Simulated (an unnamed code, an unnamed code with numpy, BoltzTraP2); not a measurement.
# Strain and the band edges of CsCuCl2 (invented, CuAu-ordered zincblende type), part 2 of 2

What does a small strain do to the gap and valleys of CsCuCl2 (invented, CuAu-ordered zincblende type)? The cell was relaxed beforehand at this level; its volume lies 23.8 % under that of the starting entry.

unnamed code; DFT LDA, scalar-relativistic, plane waves, PAW.

So far, gap on the ground-state mesh (eV): step 2 (tight relaxation) 1.01; step 6 (strained cell: along x, +0.5 %) 1.00; step 7 (strained cell: along x, -0.5 %) 1.02.

## Step 9: Strained cell: along z, -0.5 %

The opposite sign, so that central differences cancel the even orders.

The cell differs from the one that the last finished run ended in (c 6.764 → 6.697 Å).

Contents of input.yaml:

```yaml
crystal:
  lattice:
    - [4.1620528134, 0.0, 0.0]
    - [0.0, 4.1620528134, 0.0]
    - [0.0, 0.0, 6.6971182367]
  atoms:
    - { symbol: Cs, position: [0.0, 0.0, 0.0] }
    - { symbol: Cu, position: [0.5, 0.5, 0.5] }
    - { symbol: Cl, position: [0.0, 0.5, 0.3547017088] }
    - { symbol: Cl, position: [0.5, 0.0, 0.6452982912] }
kpoints:
  mp_grid: { grid: [6, 6, 4] }
hamiltonian:
  xc: lda
scf:
  occupations: { method: gaussian, width: 0.01 }
  n_extra_bands: 7
output:
  forces: true
  stress: true
  eigenvalues: true
  eigenstates:
    kpoints:
      - [0.0, 0.0, 0.0]
      - [-0.14407762, -0.14407762, 0.0]
      - [-0.14407762, 0.14407762, 0.0]
  write_potential: true
  volumetric_format: npy
relax:
  adjacent_minimum: "off"
  f_tol: 0.002
  max_steps: 30
```

On the command line:

```bash
dft run input.yaml --threads 2 --pin off --max-ram 5120MiB --backend cpu --events-out ev --progress --plain --runs-dir out
```

Numbers of over 12 decimals in the logs are rounded to 6 here.

The program printed:

```text
[...]
Crystal: 4 atoms, lattice volume = 116.012 Å³
Basis set: ecut = 420 eV, 2247 PW (Γ)
Bands: 28, of which v1, the nominal top of the filled ones, is band 21 counted from 1 (20 counted from 0)
Symmetry: 8 space group operations
[...]
k-points: 30 of 144 (time reversal used)
[...]
k-point 29: bands = [... 17 lower, 3.8991, 3.8991, 4.5108, 4.7307, 7.8684, 9.0548, 9.0548, 11.7721, ... 3 higher]
--- Relaxed structure (3 steps of the walk, 3 accepted, 0 SCFs on fresh bases) ---
  F+E_penalty+E_count = -14152.90500480 eV   max|allowed force component| = 2.295e-5 eV/Å
  atoms:
    - { symbol: Cs, position: [0, 0.0, 0] }
    - { symbol: Cu, position: [0.5, 0.5, 0.5] }
    - { symbol: Cl, position: [0, 0.5, 0.355110] }
    - { symbol: Cl, position: [0.5, 0.0, 0.644890] }
[key lines of the parts left out:]
SCF converged after 5 iterations
Free energy (F): -14152.905005 eV
Fermi energy:    5.791801 eV
P = ⅓ Tr σ = 0.1846 GPa (1.846 kbar)
```

Wall time 10 s (2 threads of Intel Xeon Platinum 8375C at 2.90GHz (Ice Lake), shared host); peak memory 0.44 GiB; 20 s of CPU time.

From the run's Fermi level; bands 1 to 21 are filled. Levels at the listed points:

```csv
k1,k2,k3,band 19 (eV),band 20 (eV),band 21 (eV),band 22 (eV),band 23 (eV),band 24 (eV)
0,0,0,-0.7872,-0.7872,-0.663,0.509,1.986,3.247
-0.1441,-0.1441,0,-1.197,-1.018,-0.5051,1.353,2.622,3.708
-0.1441,0.1441,0,-1.197,-1.018,-0.5051,1.353,2.622,3.708
```

## Step 10: Deformation potentials

Levels of different cells share no zero. Differences between bands need none; single edges are taken against the potential at the nuclei and a deep semicore band.

This step: DFT LDA, scalar-relativistic, plane waves, PAW (unnamed code with numpy post-processing).

This step gave:

```
modulus for uniform scaling (Voigt)     : 32.2 GPa
conduction volume potential             : -3.719 eV, from the deepest semicore band
valence volume potential                : -2.152 eV, from the deepest semicore band
longitudinal constants                  : 41.4, 41.4, 46.1 GPa, along x, y and z of the run's Cartesian frame, ions relaxed
effective acoustic potentials           : 4.35, 2.66 eV, electrons and holes, as the scattering model takes them: the volume part, with a shear part where a uniaxial potential or b and d were obtained; below cubic symmetry the r.m.s. over the strain directions that were run, each counted once
bulk modulus                            : 27.5 GPa
volume deformation potential of the gap : -1.567 eV, dE_gap/dlnV
pressure coefficient of the gap         : 41.1 meV/GPa
```

Central differences at +-0.005; hydro per unit volume strain; mean over a degenerate set; potential at the nuclei: smooth potential under a Gaussian of 0.2 Å, mean over atoms; neither reference gives absolute potentials. Deformation, by row:

```
strain        band     point  kx (Å⁻¹)  ky (Å⁻¹)  kz (Å⁻¹)  dE/d(strain), from the electrostatic potential at the nuclei (eV)  the same from the deepest semicore band (eV)  lowest branch less the mean (eV)  highest branch less the mean (eV)
 hydro  conduction         Γ         0         0         0                                                             -2.265                                        -3.719                                 -                                  -
 hydro     valence  Γ-M 0.29    -0.218    -0.218         0                                                             -0.698                                        -2.152                                 -                                  -
    xx  conduction         Γ         0         0         0                                                             -2.244                                        -2.857                                 -                                  -
    xx     valence  Γ-M 0.29    -0.218    -0.218         0                                                             -0.893                                        -1.506                                 -                                  -
    zz  conduction         Γ         0         0         0                                                             -2.301                                        -5.442                                 -                                  -
    zz     valence  Γ-M 0.29    -0.218    -0.218         0                                                             -0.301                                        -3.442                                 -                                  -
```

One per cent more volume, by uniform scaling, moves the gap of 1.00 eV by -16 meV.

## Step 11: Outcome

| Property | Result |
| --- | --- |
| modulus for uniform scaling (Voigt) | 32.2 GPa |
| conduction volume potential | -3.719 eV, from the deepest semicore band |
| valence volume potential | -2.152 eV, from the deepest semicore band |
| longitudinal constants | 41.4, 41.4, 46.1 GPa, along x, y and z of the run's Cartesian frame, ions relaxed |
| effective acoustic potentials | 4.35, 2.66 eV, electrons and holes, as the scattering model takes them: the volume part, with a shear part where a uniaxial potential or b and d were obtained; below cubic symmetry the r.m.s. over the strain directions that were run, each counted once |
| bulk modulus | 27.5 GPa |
| volume deformation potential of the gap | -1.567 eV, dE_gap/dlnV |
| pressure coefficient of the gap | 41.1 meV/GPa |

The gap changes by -1.57 eV per unit of uniform volume strain, and by 41 meV per GPa of hydrostatic pressure. Uniform shrinking of the cell opens the gap. Pressure strains the axes unevenly, so the pressure coefficient follows from the strain along each axis and is not the volume potential over the bulk modulus. Differences between bands need no reference. Shifts of a single edge depend on the reference, and neither one used here is absolute. Spin–orbit coupling is left out, which can shift and split bands of the heavier elements. The structure was built on a prototype and is not known to exist; its stability against other structures was not tested. Below cubic symmetry pressure strains the axes unequally, so the pressure coefficient is built from the potentials along the axes and differs from −a/B.

[Launcher and loader lines and one remark on files are left out of these logs.]

[Logs are printed without paths, hosts, clocks, repeated set-up lines and the standing remarks that a program may print on its own settings, such as how far it seeks lower states.]

[Hosts, paths, dates, database ids (printed as entryN), source tags and the programs' standing remarks are cut or masked in the printed files.]
